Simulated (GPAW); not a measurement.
# wurtzite (GaN)₁₋ₓ(AlN)ₓ at x = 0.25: the N K absorption edge, part 3 of 3

Aim: the N K edge in wurtzite (GaN)₁₋ₓ(AlN)ₓ at x = 0.25, one member of a composition series.

GPAW 26.7.0; X-ray absorption from dipole matrix elements to empty bands, plane-wave PAW revPBE.

So far. Step 5 (Spectrum with XCH, N atom 2): Main maxima below 24 eV (height): 3.4 eV (2.16), 5.1 eV (2.37) and 22.0 eV (1.05). A K edge sees empty p states on the absorber. Step 5 (Spectrum with XCH, N atom 2): The total-energy difference is 406.98 eV. One term is added: -7.82 eV, since the hole is spin-paired here and a spin-polarised one costs that much less in the free atom (computed apart). The photon energy is then 399.16 eV. The functional leaves an error of a few eV in such absolute values.

## (7) Spectrum with XCH, Ga atom 7

The holes are 5.1 Å apart. The excited electron is kept in the cell, where it fills the lowest empty states and screens the hole. After the field has converged, empty bands are computed with the density fixed and the dipole matrix elements are summed.

The absorber has 1 N at 1.95 Å and 3 N at 1.96 Å (tetrahedral).

Contents of xas.py:

```python
import numpy as np
from ase import Atoms
from ase.parallel import parprint, paropen
from gpaw import GPAW, PW, FermiDirac, Mixer, MixerDif, setup_paths
from gpaw.test import gen
setup_paths.insert(0, '.')
gen('Ga', name='fch1s', xcname='revPBE', corehole=(1, 0, 1), write_xml=True)
from gpaw.mpi import world
world.barrier()

atoms = Atoms('AlNGaNGaNGaNGaNGaNGaNAlN',
    cell=[[6.3395, 0, 0],
     [0, 5.490168, 0],
     [0, 0, 5.13425]],
    scaled_positions=[[0.9970426, 0.9980468, 0.9990147],
     [0.9995041, 0.3194414, 0.1175633],
     [0.9982215, 0.3295072, 0.4999104],
     [0.9909323, 0.9944504, 0.6328615],
     [0.2479322, 0.4995806, 0.0013757],
     [0.2407693, 0.8396046, 0.1167453],
     [0.2475396, 0.8362227, 0.4999031],
     [0.2498367, 0.4990003, 0.6202574],
     [0.5021554, 0.9966964, 0.0003457],
     [0.50155, 0.3339363, 0.1203726],
     [0.5035267, 0.3333885, 0.5017997],
     [0.5088056, 0.9931651, 0.6173921],
     [0.7532398, 0.503337, 0.0004306],
     [0.7588318, 0.8382641, 0.1334907],
     [0.752468, 0.8345125, 0.4995022],
     [0.7521115, 0.5131049, 0.6184063]],
    pbc=True)
atoms.calc = calc = GPAW(legacy_gpaw=True, mode=PW(500, force_complex_dtype=True), xc='revPBE', setups={6: 'fch1s'},
    kpts={'size': (3, 3, 3), 'gamma': True}, occupations=FermiDirac(0.04),
    charge=-1, mixer=Mixer(0.1, 5, 50), maxiter=150,
    convergence={'density': 0.0001, 'eigenstates': 1e-6}, txt='scf.txt')
energy = atoms.get_potential_energy() + calc.get_reference_energy()
ef = calc.get_fermi_level()
out = dict(energy=energy, fermi=ef, forces=atoms.get_forces().tolist())
parprint(f'all-electron energy {energy:.4f} eV, Fermi level {ef:.4f} eV')
ev = np.array([[calc.get_eigenvalues(k, s) for k in range(len(calc.get_ibz_k_points()))] for s in range(calc.get_number_of_spins())])
out['homo'], out['lumo'], out['counts'] = ev[ev < ef].max(), ev[ev > ef].min(), sorted(set((ev < ef).sum((0, 2)).tolist()))
out['filled'] = (ev[:, 0] < ef).sum(1).tolist()

from ase.units import Ha
from gpaw.xas import dipole_matrix_elements
nb = int(calc.get_number_of_electrons() / 2) + 93
top, nb = nb, nb + 8 + nb // 12
nscf = calc.fixed_density(kpts={'size': (4, 4, 5), 'gamma': True}, nbands=nb,
    convergence={'bands': top, 'eigenstates': 5e-3}, maxiter=60, txt='nscf.txt')
cell = atoms.cell.array
ops = [cell.T @ U.T @ np.linalg.inv(cell.T) for U in nscf.wfs.kd.symmetry.op_scc]
filled = [32]  # bands filled in the ground state, by spin
E = np.arange(-6, 30, 0.1)
fwhm = np.interp(E, [4, 25], [1.82, 3.5])
Y, X, zero, highest = 0, 0, 1e9, 1e9
for spin in range(nscf.get_number_of_spins()):
    wfs = nscf.wfs
    mine = wfs.bd.get_slice()  # this rank's bands
    A = dipole_matrix_elements(wfs.setups[6])
    eps = np.zeros((wfs.kd.nibzkpts, nb))
    d = np.zeros((3, A.shape[1], wfs.kd.nibzkpts, nb), complex)
    for kpt in wfs.kpt_u:
        if kpt.s == spin and 6 in kpt.P_ani:
            eps[kpt.k, mine] = kpt.eps_n * Ha
            d[:, :, kpt.k, mine] = (kpt.weight * wfs.nspins / 2) ** 0.5 * np.inner(A, kpt.P_ani[6])
    world.sum(eps)
    world.sum(d)
    T = np.einsum('amkn,bmkn->abkn', d, d.conj()).real
    T = sum(np.einsum('ai,ijkn,bj->abkn', R, T, R) for R in ops) / len(ops)
    empty = np.ones_like(eps, bool) & (np.arange(nb) >= filled[spin])
    zero, highest = min(zero, eps[empty].min()), min(highest, eps[:, top - 1].min())
    lines = [(eps, T, empty)] if spin == 0 else lines + [(eps, T, empty)]
for eps, T, empty in lines:
    f = np.einsum('aakn->akn', T).reshape(3, -1)
    x = eps.ravel() - zero
    w = np.interp(x, E, fwhm) / 2.35482
    g = np.exp(-0.5 * ((E[:, None] - x) / w) ** 2) / (w * (2 * np.pi) ** 0.5)
    Y = Y + (f * empty.ravel()) @ g.T
    X = X + (f * ~empty.ravel()) @ g.T
out.update(E=E.round(2).tolist(), xas=Y.tolist(), xes=X.tolist(), zero=zero, valid=highest - zero, nk=len(eps), nb=nb)
for i in range(0, len(E), 10):
    parprint(f'{E[i]:7.2f}', *(f'{v:10.3e}' for v in Y[:, i]))
import json
with paropen('out.json', 'w') as f:
    json.dump(out, f)
```

Command:

```console
> OMP_NUM_THREADS=1 mpirun -n 4 gpaw python xas.py
```

Numbers of over 12 decimals in the logs are rounded to 6 here.

Output:

```text
Input parameters:
  charge: -1
  convergence: {density: 0.0001,
                eigenstates: 1e-06}
  kpts: {gamma: True,
         size: (3, 3, 3)}
  maxiter: 150
  mixer: {backend: pulay,
          beta: 0.1,
          method: separate,
          nmaxold: 5,
          weight: 50}
  mode: {ecut: 500.0,
         force_complex_dtype: True,
         name: pw}
  occupations: {fixmagmom: False,
[...]
*p    :     0.587383
*d    :     0.000000
--------------------------------

Diagonalizing with gridspacing h=0.050

state   all-electron     PAW
-------------------------------
4s:      -0.716397    -0.716622
4p:      -0.412617    -0.412811
*d:                   -0.113185
*f:                   -0.025350
-------------------------------
all-electron energy -332099.0915 eV, Fermi level 10.5823 eV
[...]
28.00  1.142e-07  1.350e-07  1.285e-07
  29.00  1.099e-07  1.281e-07  1.037e-07
[key lines of the parts left out:]
Converged after 18 iterations.
Dipole moment: (4.522042, 9.889577, -6.154556) |e|*Ang
Free energy:    -98.665532
Fermi level: 10.58226
```

The job ended after 1.9 min (4 MPI ranks of Arm Neoverse V2, shared host; peak memory 0.48 GiB; 7.7 min of CPU time).

The Ga K spectrum, Ga atom 7, excited-electron core hole (neutral cell) (energy from the bottom of the conduction band, which holds the excited electron; intensity scaled to a mean of 1 over the first 20 eV):

```csv
E (eV),isotropic,ε ∥ x,ε ∥ y,ε ∥ z
-2.00,0.00,0.00,0.00,0.00
-1.25,0.00,0.00,0.00,0.00
-0.50,0.00,0.00,0.00,0.00
0.25,0.02,0.01,0.02,0.02
1.00,0.12,0.10,0.14,0.13
1.75,0.45,0.40,0.52,0.42
2.50,0.96,0.89,1.10,0.88
3.25,1.25,1.19,1.34,1.21
4.00,1.16,1.07,1.12,1.30
4.75,1.08,0.85,0.94,1.47
5.50,1.18,0.87,0.97,1.72
6.25,1.42,1.17,1.22,1.86
7.00,1.80,1.84,1.76,1.78
7.75,2.05,2.48,2.28,1.39
8.50,1.86,2.45,2.17,0.97
9.25,1.44,1.91,1.58,0.83
10.00,1.17,1.41,1.11,0.99
10.75,1.08,1.12,0.93,1.19
11.50,1.00,0.92,0.86,1.23
12.25,0.86,0.73,0.76,1.10
13.00,0.71,0.57,0.63,0.91
13.75,0.61,0.49,0.55,0.77
14.50,0.59,0.49,0.54,0.73
15.25,0.63,0.54,0.58,0.77
16.00,0.69,0.60,0.64,0.84
16.75,0.77,0.67,0.72,0.93
17.50,0.87,0.77,0.83,1.00
18.25,0.96,0.90,0.97,1.01
19.00,1.00,1.01,1.07,0.92
19.75,0.97,1.04,1.08,0.79
20.50,0.91,1.01,1.01,0.70
21.25,0.84,0.95,0.91,0.66
22.00,0.78,0.87,0.82,0.65
22.75,0.72,0.78,0.75,0.64
23.50,0.69,0.71,0.70,0.65
24.25,0.68,0.66,0.68,0.70
```

Main maxima below 24 eV (height): 3.4 eV (1.25), 7.8 eV (2.05) and 19.0 eV (1.00). 

The energy difference (zero at 10404 eV) isn't read as a photon energy: for so heavy an absorber the terms left out (the hole's spin, the functional's error) amount to tens of eV or more.

## (8) Results

```json
{
  "absorber and edge": "N K, atom 2 of the ground-state input (counted from 1)",
  "surroundings": "1 Al at 1.87 Å, 2 Ga at 1.95 Å and 1 Ga at 1.96 Å (distorted tetrahedral)",
  "highest intensity below 16 eV": "5.1 eV above the zero, height 2.37",
  "photon energy of the zero, with the added terms": "399.2 eV (raw 407.0 eV; uncertain by a few eV)"
}
```

**Reading.** The N K edge of atom 2, with 1 Al at 1.87 Å, 2 Ga at 1.95 Å and 1 Ga at 1.96 Å (distorted tetrahedral), has its highest intensity of the first 16 eV at 5.1 eV above the zero, near 404 eV in photon energy (uncertain by a few eV), 2.4 times the mean level of the first 20 eV (Gaussian full width 0.9 eV up to 4 eV, rising linearly to 3.5 eV at 25 eV). At the N K edge of atom 2 polarisation matters most near 4.8 eV, where the curves differ by 1.8 on this scale. The holes are only 5.1 Å apart, so the shape is probably not converged with cell size; no larger cell was run here. The mesh is coarse (0.29 Å⁻¹ between points), so small maxima may be mesh ripples.

[Banner, clock and machine lines of the logs are left out without a mark of their own.]

[Logs are printed without paths, hosts, clocks, repeated set-up lines and the standing remarks that a program may print on its own settings, such as how far it seeks lower states.]

[Hosts, paths, dates, database ids (printed as entryN), source tags and the programs' standing remarks are cut or masked in the printed files.]

[Lists of maxima count a maximum above −3 eV only where it reaches 4 % of the highest in the window and stands out from its surroundings by 2 % of it (1.5 % where it reaches 55 %); shoulders and weaker maxima are passed over, and of the rest the first, up to two pre-edge ones and the few strongest are named.]
